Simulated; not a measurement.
# 2H-CrSeTe monolayer in a perpendicular field, part 2 of 2

What dipole does a perpendicular field induce in the 2H-CrSeTe monolayer, and does the gap follow? A positive field points along +c.

Plane-wave DFT, PBE-D3(BJ), built-in PAW (set soft_1); PAW set soft_1.

So far. Step 2 (Relaxation): The lattice constant a goes from 3.450 to 3.452 Å.

### Step 3. Atoms held, field 0

A sawtooth potential applies the field, turning back in the middle of the vacuum. With the dipole correction the typed value is the field outside the slab. The induced dipole is small, so the SCF threshold is tight.

The cell differs from the one that the last finished run ended in (c 37.412 → 21.286 Å).

Input file input.yaml:

```yaml
crystal:
  lattice:
    - [3.4516315483, 0.0, 0.0]
    - [-1.7258157742, 2.9892006053, 0.0]
    - [0.0, 0.0, 21.286344926]
  atoms:
    - { symbol: Te, position: [0.3333333333, 0.6666666667, 0.4228062653] }
    - { symbol: Cr, position: [0.0, 0.0, 0.5065613758] }
    - { symbol: Se, position: [0.3333333333, 0.6666666667, 0.5771937347] }
kpoints:
  mp_grid: { grid: [18, 18, 1] }
  band_path:
    path: [[0, 0, 0], [0.5, 0, 0], [0.33333333, 0.33333333, 0], [0, 0, 0]]
    npoints: 16
hamiltonian:
  xc: pbe
  dispersion: d3bj
  pseudopotentials: { kind: paw, paw: { folder: soft_1 } }
scf:
  occupations: { method: fermi_dirac, width: 0.02585 }
  convergence: { dr2_threshold: 1.0e-10 }
efield:
  axis: 3
  dipole_correction: true
  ramp_position: 0.97
  ramp_width: 0.06
  amplitude: 0
output:
  dos: { projected: true, e_range: [-6, 5] }
  write_potential: true
  write_density: true
  volumetric_format: npy
  elf: true
```

On the command line:

```sh
$ dft run input.yaml --threads 2 --pin off --max-ram 3072MiB --backend cpu --events-out ev --progress --plain --runs-dir out
```

Numbers of over 12 decimals in the logs are rounded to 6 here.

The log of the run:

```text
[...]
Crystal: 3 atoms, lattice volume = 219.624 Å³
Basis set: ecut = 420 eV, 4271 PW (Γ)
Bands: 28, of which v1, the nominal top of the filled ones, is band 23 counted from 1 (22 counted from 0)
Symmetry: 6 space group operations
[...]
k-points: 37 of 324 (time reversal used)
[...]
SCF iter   1: F=—  HF=-15831.132093 eV  |F-HF|=—  |Δ(HF+E_count)|=         —  Δρ=8.54e-2  dr2=2.01e1  ethr=3.10e-3  p=-0.000 e·Å  D=-4.19e-8 V/Å  ΔV_dip=0.00 eV  dr2_dipole=3.82e-2  V_vac-E_F(+/−)=4.21/4.21 eV  ⟨swp⟩=10.5  Hψ=5604  notcnv=0
efield: sawtooth ramp at fractional position 0.9700 (set: `efield.ramp_position`, or a place that a band, a saddle search or an elastic batch's reference lends), width 0.0600; the density the first Hamiltonian is built on has a dipole p = -0.000 e·Å; the dipole correction subtracts the counter field D = -4.19e-8 V/Å, which shifts the + side's vacuum level by +0.00 eV against the − side's; the planar-averaged density in the ramp window peaks in size at 1.6e-5 e/Å³
[...]
SCF iter   2: F=—  HF=-15845.158582 eV  |F-HF|=—  |Δ(HF+E_count)|=    1.40e1  Δρ=2.66e-1  dr2=2.28e2  ethr=3.10e-3  p=-0.055 e·Å  D=-4.51e-2 V/Å  ΔV_dip=0.96 eV  dr2_dipole=3.28e-3  V_vac-E_F(+/−)=9.11/8.15 eV  ⟨swp⟩=4.0  Hψ=2963  notcnv=0  defer=20  recentre
[...]
SCF iter  14: F=-15828.655961 eV  HF=-15828.655961 eV  |F-HF|=1.46e-11  |Δ(HF+E_count)|=  1.20e-10  Δρ=1.01e-7  dr2=2.93e-11  ethr=1.00e-12  p=-0.045 e·Å  D=-3.67e-2 V/Å  ΔV_dip=0.78 eV  dr2_dipole=6.37e-13  V_vac-E_F(+/−)=5.19/4.41 eV  ⟨swp⟩=6.3  Hψ=3057  notcnv=0
[...]
SCF 1 converged in 14 iterations: F = -15828.655961 eV  dr2 = 2.93e-11
[...]
NSCF: frozen V_eff on 49 k-points
efield: sawtooth ramp at fractional position 0.9700 (kept from the solve that this one continues, or follows in the run), width 0.0600; the density the first Hamiltonian is built on has a dipole p = -0.045 e·Å; the dipole correction subtracts the counter field D = -3.67e-2 V/Å, which shifts the + side's vacuum level by +0.78 eV against the − side's; the planar-averaged density in the ramp window peaks in size at 1.6e-5 e/Å³
[...]
SCF converged after 14 iterations
Free energy (F): -15828.655961 eV
[...]
Internal energy: -15828.655952 eV  (E = F + TS)
E sigma→0 (E₀):  -15828.655956 eV
Entropy (-TS):   -0.000009 eV (-0.003 meV/atom)
Fermi energy:    -0.027011 eV
Dipole field:    D = -0.036673 V/Å  (p = -0.044510 e·Å, saw-weighted, corrected)
Work function:   Φ+ = 5.1888 eV   Φ− = 4.4081 eV
Levels:          The Fermi level and band energies are counted from a zero that moves with the ramp; work functions are not
[...]
--- Band table (eV; the first three rows and the last of 37) ---
  k-point 0: bands = [... 19 lower, -1.9521, -1.0084, -1.0084, -0.2319, 1.9970, 1.9970, 2.7326, 2.7326, ... 1 higher]
  k-point 1: bands = [... 19 lower, -1.9129, -1.0454, -1.0418, -0.2395, 1.8438, 1.9770, 2.4408, 2.6707, ... 1 higher]
  k-point 2: bands = [... 19 lower, -1.9195, -1.1617, -1.1280, -0.2781, 1.5254, 1.8204, 1.8870, 2.5414, ... 1 higher]
  k-point 36: bands = [... 19 lower, -3.3829, -3.3450, -1.6173, -0.3954, 0.1600, 1.0860, 1.0911, 2.4243, ... 1 higher]
```

The job ended after 22 s (2 threads of Arm Neoverse V1, shared host; peak memory 0.58 GiB; 43 s of CPU time).

Reading the cycles: dr2 is the Hartree energy of the density residual (eV), the measure of convergence; HF is the Harris–Foulkes estimate of the energy, which meets the free energy F at convergence.

Numbers from this step:

```
dipole along the normal            : -0.04451 e·Å
gap along the path                 : 0.3920 eV
smallest direct gap along the path : 0.5555 eV
step between the vacuum levels     : 0.7806 eV
ionisation energy, upper face      : 5.394 eV
electron affinity, upper face      : 5.002 eV
ionisation energy, lower face      : 4.613 eV
gap, the smaller of path and mesh  : 0.3920 eV
```

Running mean over a fixed 2.5 Å (it still follows the layers) of the planar mean; the ramp of the sawtooth is left out. Electron's electrostatic potential energy less the Fermi level against z:

```tsv
z (Å)	electron's electrostatic potential energy less the Fermi level (eV)
3.0	4.41
3.5	4.41
4.0	4.41
4.5	4.41
5.0	4.40
5.5	4.39
6.0	4.33
6.5	4.09
7.0	3.12
7.5	0.842
8.0	-1.50
8.5	-3.83
9.0	-5.43
9.5	-6.75
10.0	-6.80
10.5	-6.37
11.0	-5.53
11.5	-5.07
12.0	-3.75
12.5	-1.57
13.0	0.458
13.5	2.16
14.0	3.68
14.5	4.80
15.0	5.10
15.5	5.17
16.0	5.18
16.5	5.19
17.0	5.19
17.5	5.19
18.0	5.19
```

The density of states has structure finer than the step of the table below, so its rows give means over 0.25 eV, whole bins alone (the curve runs from -6 to 2.16 eV). Peaks (eV: height): -3.680: 6.03, -3.550: 7.92, -1.920: 9.24, -1.560: 15.2, -0.620: 9.41, 0.620: 12.1, 1.310: 5.81.

Density of states against energy, zero at the Fermi level of the run, which the smearing sets inside the gap; means over each step:

energy (eV), density of states (states/eV a cell) and a bar:
```
    -5.75        0.6 ###
    -5.50        0.8 ####
    -5.25        1.2 #####
    -5.00        1.9 #########
    -4.75        1.5 #######
    -4.50        3.1 ##############
    -4.25        2.3 ###########
    -4.00        2.4 ###########
    -3.75        2.4 ###########
    -3.50        3.5 ################
    -3.25        1.9 #########
    -3.00        1.8 ########
    -2.75        2.0 #########
    -2.50        2.7 #############
    -2.25        3.3 ###############
    -2.00        3.7 #################
    -1.75        1.4 ######
    -1.50        6.5 ##############################
    -1.25        3.9 ##################
    -1.00        1.1 #####
    -0.75        2.6 ############
    -0.50        4.5 #####################
    -0.25        1.1 #####
     0.00        0.0 
     0.25        1.1 #####
     0.50        5.0 #######################
     0.75        5.1 ########################
     1.00        1.9 #########
     1.25        4.2 ####################
     1.50        3.0 ##############
     1.75        1.9 #########
     2.00        1.3 ######
```

Projected DOS per atom over height of the atomic layer and energy from the Fermi level. Layers: Te Cr Se from below.

Values in states/eV, 22 rows by 3 columns, each cell a mean:
```
0.39 0.68 0.50
0.43 1.09 0.72
0.55 2.07 1.03
0.62 1.95 0.31
0.61 4.20 0.35
0.02 0.44 0.01
0.02 0.69 0.19
0.24 3.49 0.54
0.28 0.76 0.13
1.77 1.84 1.15
1.15 1.28 0.95
0.64 1.44 1.04
0.61 1.23 1.06
0.53 0.58 0.75
0.64 0.40 0.79
1.30 0.76 1.44
0.66 0.38 0.85
0.84 0.62 1.31
0.71 0.37 0.72
0.91 0.35 0.43
0.53 0.16 0.16
0.25 0.07 0.07
```
Columns: height of the atomic layer (Å) from 9 to 12.3 (not evenly spaced); rows upwards: energy from the Fermi level (eV) from -5.96 to 2.14.

The electronic bands at the labelled points (eV, zero at the Fermi level of the run, which the smearing sets inside the gap):

```tsv
point	band 20	band 21	band 22	band 23	band 24	band 25	band 26	band 27
Γ	-1.93	-0.98	-0.98	-0.20	2.02	2.02	2.76	2.76
halfway	-1.95	-1.53	-1.25	-0.61	0.74	1.25	1.33	2.44
M	-2.32	-1.61	-1.00	-0.79	0.43	0.57	2.10	2.43
halfway	-2.78	-2.62	-1.56	-0.49	0.35	0.80	1.52	2.27
K	-3.36	-3.32	-1.59	-0.37	0.19	1.11	1.12	2.45
halfway	-2.38	-1.78	-1.30	-0.59	0.64	0.83	1.20	2.21
Γ	-1.93	-0.98	-0.98	-0.20	2.02	2.02	2.76	2.76
```

Electrostatic potential energy in the ca plane at fractional y = 0.667, with atoms of Te and Se within 0.2 Å of it. With pseudopotentials it is smooth inside the atoms' cores, unlike the true potential.

Ten even steps from '0' (-24 eV) to '9' (5 eV), each cell a mean:
```
99999999999999999988888766788899999999999999
99999999999999999988888765788999999999999999
99999999999999999877677777788889999999999999
99999999999999998731026788763347999999999999
99999999999999998402301788624524899999999999
99999999999999998218940688529962799999999999
99999999999999998306820688517953799999999999
99999999999999998610003788732225899999999999
99999999999999999864357777776678999999999999
```
Columns run along c (16.0 Å, from fractional 0.09 to 0.84 of the cell; values clipped at the 3rd and 97th percentile), rows up along a (3.5 Å). Atoms in or near the plane, at fractional coordinates: Te at (0.42, 0.33), Se at (0.58, 0.33).

Valence density in the ca plane at fractional y = 0.667, with atoms of Te and Se within 0.2 Å of it. It is the smooth field of the valence electrons, not physical close to the nuclei.

Ten steps, logarithmic in the rise over the least value, from '0' (0 e/Å³) to '9' (47 e/Å³), each cell a mean:
```
00000000000000000000100000000000000000000000
00000000000000000000100000000000000000000000
00000000000000011100000110000000000000000000
00000000000001122110011121100000000000000000
00000000000012455210012454210000000000000000
00000000000013676410012797310000000000000000
00000000000012576310012586210000000000000000
00000000000001343210011232100000000000000000
00000000000000111110001111000000000000000000
```
Columns run along c (16.0 Å, from fractional 0.17 to 0.92 of the cell), rows up along a (3.5 Å). Atoms in or near the plane, at fractional coordinates: Te at (0.42, 0.33), Se at (0.58, 0.33).

ELF in the ca plane at fractional y = 0.667, with atoms of Te and Se within 0.2 Å of it. It is the smooth field of the valence electrons, not physical close to the nuclei.

Ten even steps from '0' (0.00) to '9' (0.89), each cell a mean:
```
00000000000000001234443111124332100000000000
00000000000000000112332111112210000000000000
00000000000000023555565211256654310000000000
00000000000001468865456522588888863100000000
00000000000014689742125533676589986310000000
00000000000025799730013423662169997410000000
00000000000024799730014423673379996410000000
00000000000013589863345523688789975200000000
00000000000000246765566411477777631000000000
```
Columns run along c (16.0 Å, from fractional 0.09 to 0.84 of the cell), rows up along a (3.5 Å). Atoms in or near the plane, at fractional coordinates: Te at (0.42, 0.33), Se at (0.58, 0.33).

The gap is 0.39 eV, with the valence edge 5.39 eV and the conduction edge 5.00 eV under the upper vacuum level. Spin-orbit coupling, left out in this run, matters for the bands of elements this heavy.

### Step 4. Atoms held, field 0.1 V/Å

Changes to input.yaml since step 3:

```diff
@@ -24,7 +24,6 @@
   dipole_correction: true
-  ramp_position: 0.97
-  ramp_width: 0.06
-  amplitude: 0
+  ramp_position: 0.9295
+  ramp_width: 0.1409
+  amplitude: 0.1
 output:
-  dos: { projected: true, e_range: [-6, 5] }
   write_potential: true
@@ -32,2 +31 @@
   volumetric_format: npy
-  elf: true
```

The log of the run:

```text
[...]
Crystal: 3 atoms, lattice volume = 219.624 Å³
Basis set: ecut = 420 eV, 4271 PW (Γ)
Bands: 28, of which v1, the nominal top of the filled ones, is band 23 counted from 1 (22 counted from 0)
Symmetry: 6 space group operations
[...]
k-points: 37 of 324 (time reversal used)
[...]
k-point 0: bands = [... 19 lower, -1.9602, -1.0186, -1.0186, -0.2345, 1.9922, 1.9922, 2.7170, 2.7170, ... 1 higher]
  k-point 1: bands = [... 19 lower, -1.9246, -1.0564, -1.0521, -0.2422, 1.8396, 1.9721, 2.4243, 2.6551, ... 1 higher]
  k-point 2: bands = [... 19 lower, -1.9272, -1.1747, -1.1387, -0.2812, 1.5217, 1.8043, 1.8814, 2.5266, ... 1 higher]
  k-point 36: bands = [... 19 lower, -3.3893, -3.3542, -1.6271, -0.4056, 0.1500, 1.0750, 1.0816, 2.4127, ... 1 higher]
[key lines of the parts left out:]
SCF converged after 15 iterations
Free energy (F): -15828.653167 eV
Fermi energy:    -0.033437 eV
Dipole field:    D = -0.009371 V/Å  (p = -0.011374 e·Å, saw-weighted, corrected)
```

Run time: 22 s. Hardware: 2 threads; peak memory 0.55 GiB; 44 s of CPU time.

The dipole is -0.0114 e·Å, 0.0331 e·Å from its value without field, and the gap 0.384 eV.

### Step 5. Atoms held, field -0.1 V/Å

Changes to input.yaml since step 4:

```diff
@@ -26,3 +26,3 @@
   ramp_width: 0.1409
-  amplitude: 0.1
+  amplitude: -0.1
 output:
```

The log of the run:

```text
[...]
Crystal: 3 atoms, lattice volume = 219.624 Å³
Basis set: ecut = 420 eV, 4271 PW (Γ)
Bands: 28, of which v1, the nominal top of the filled ones, is band 23 counted from 1 (22 counted from 0)
Symmetry: 6 space group operations
[...]
k-points: 37 of 324 (time reversal used)
[...]
k-point 0: bands = [... 19 lower, -1.9451, -0.9991, -0.9991, -0.2305, 2.0007, 2.0007, 2.7473, 2.7473, ... 1 higher]
  k-point 1: bands = [... 19 lower, -1.9022, -1.0355, -1.0324, -0.2380, 1.8469, 1.9808, 2.4562, 2.6852, ... 1 higher]
  k-point 2: bands = [... 19 lower, -1.9129, -1.1497, -1.1184, -0.2760, 1.5280, 1.8354, 1.8916, 2.5552, ... 1 higher]
  k-point 36: bands = [... 19 lower, -3.3775, -3.3369, -1.6083, -0.3862, 0.1691, 1.0960, 1.0996, 2.4349, ... 1 higher]
[key lines of the parts left out:]
SCF converged after 14 iterations
Free energy (F): -15828.662068 eV
Fermi energy:    -0.021627 eV
Dipole field:    D = -0.063955 V/Å  (p = -0.077623 e·Å, saw-weighted, corrected)
```

Run time: 21 s. Hardware: 2 threads; peak memory 0.56 GiB; 41 s of CPU time.

The dipole is -0.0776 e·Å, -0.0331 e·Å from its value without field, and the gap 0.400 eV.

### Step 6. Response, atoms held

This step: plane-wave DFT, PBE-D3(BJ), built-in PAW (set soft_1); response to a field along the normal, atoms held; PAW set soft_1.

The dipoles give the slope, and the difference of two potentials shows where the field is screened.

This step gave:

| Quantity | Value |
| --- | --- |
| equivalent conductor thickness p/(ε₀AE) | 5.809 Å |
| distance between the outer atoms | 3.286 Å |

Dipole of the cell against applied field:

```tsv
applied field (V/Å)	dipole of the cell (e·Å)
-0.1000	-0.0776
0.0000	-0.0445
0.1000	-0.0114
```

Local field over the applied field, running mean. From the potentials at -0.1 and 0.1 V/Å; running mean over 2.5 Å. The local field over applied field by z:

```tsv
z (Å)	local field over applied field
4.14	0.998
4.58	0.996
5.03	0.989
5.47	0.974
5.91	0.941
6.36	0.875
6.80	0.764
7.24	0.620
7.69	0.467
8.13	0.315
8.57	0.180
9.02	0.0869
9.46	0.0487
9.90	0.0336
10.35	0.0242
10.94	0.0296
11.38	0.0471
11.83	0.0730
12.27	0.138
12.71	0.255
13.16	0.403
13.60	0.559
14.04	0.709
14.49	0.838
14.93	0.922
15.37	0.966
15.82	0.986
16.26	0.994
16.70	0.998
17.15	0.999
```

Electrons, planar mean, per unit field. Induced electron density against z:

```tsv
z (Å)	induced electron density (e/Å³ per V/Å)
4.14	7.4e-6
4.58	2.0e-5
5.03	5.0e-5
5.47	1.2e-4
5.91	3.0e-4
6.36	6.6e-4
6.80	0.00140
7.24	0.00257
7.69	0.00345
8.13	0.00225
8.57	6.3e-4
9.02	8.2e-4
9.46	4.0e-4
9.90	-4.5e-4
10.35	-7.7e-4
10.94	5.3e-4
11.38	3.9e-4
11.83	-6.4e-4
12.27	-7.5e-4
12.71	-0.00126
13.16	-0.00330
13.60	-0.00317
14.04	-0.00185
14.49	-8.8e-4
14.93	-3.9e-4
15.37	-1.6e-4
15.82	-6.6e-5
16.26	-2.6e-5
16.70	-9.8e-6
17.15	-3.7e-6
```

The smaller of the gaps on the path and on the k-mesh, counted as 0 under 0.03 eV. The gap by applied field:

```tsv
applied field (V/Å)	gap (eV)
-0.1000	0.400
0.0000	0.392
0.1000	0.384
```

By hand: between -0.1 and 0.1 V/Å the dipole changes by 0.06625 e·Å, a slope of 0.3312 e·Å²/V. A perfect conductor of thickness t has p = ε₀AEt, so t = 180.95 × 0.3312 / 10.318 = 5.81 Å (e/ε₀ = 180.95 V·Å, A in Å²).

The induced dipole is that of a conductor 5.81 Å thick.

### Step 7. What came out

```
gap without field                          : 0.392 eV
ionisation energy, upper face              : 5.39 eV
electron affinity, upper face              : 5.00 eV
step between the vacuum levels             : 0.781 eV
equivalent conductor thickness, atoms held : 5.81 Å
```

What this shows: The induced dipole equals that of a perfect conductor 5.81 Å thick, while the outer atoms lie 3.29 Å apart; an out-of-plane ε follows only once a thickness t is chosen, by 1 − 1/ε = 5.81 Å / t. The two faces differ: the vacuum level above lies 0.78 eV higher than the one below. The gap stays within 0.01 eV of 0.39 eV over the fields run, up to 0.1 V/Å in size. Semilocal functionals give gaps that are too small, and excitons are not included. The main runs have no spin polarisation; a magnetic state could lie lower and would change these results. Spin-orbit coupling is left out, which matters for the bands of elements this heavy.

[Logs are printed without paths, hosts, clocks, repeated set-up lines and the standing remarks that a program may print on its own settings, such as how far it seeks lower states.]

[Hosts, paths, dates, database ids (printed as entryN), source tags and the programs' standing remarks are cut or masked in the printed files.]

[Maps of the electrostatic potential energy from the program leave out the sawtooth potential of an applied field or a dipole correction, so their vacuum need not be flat; planar profiles and work functions include it.]

[The density of states shown here was stored with 400 of the rows of the run's finer table, so its peaks can read low, often by over a quarter, or be missed, and its means over a window can be off by a tenth or more.]
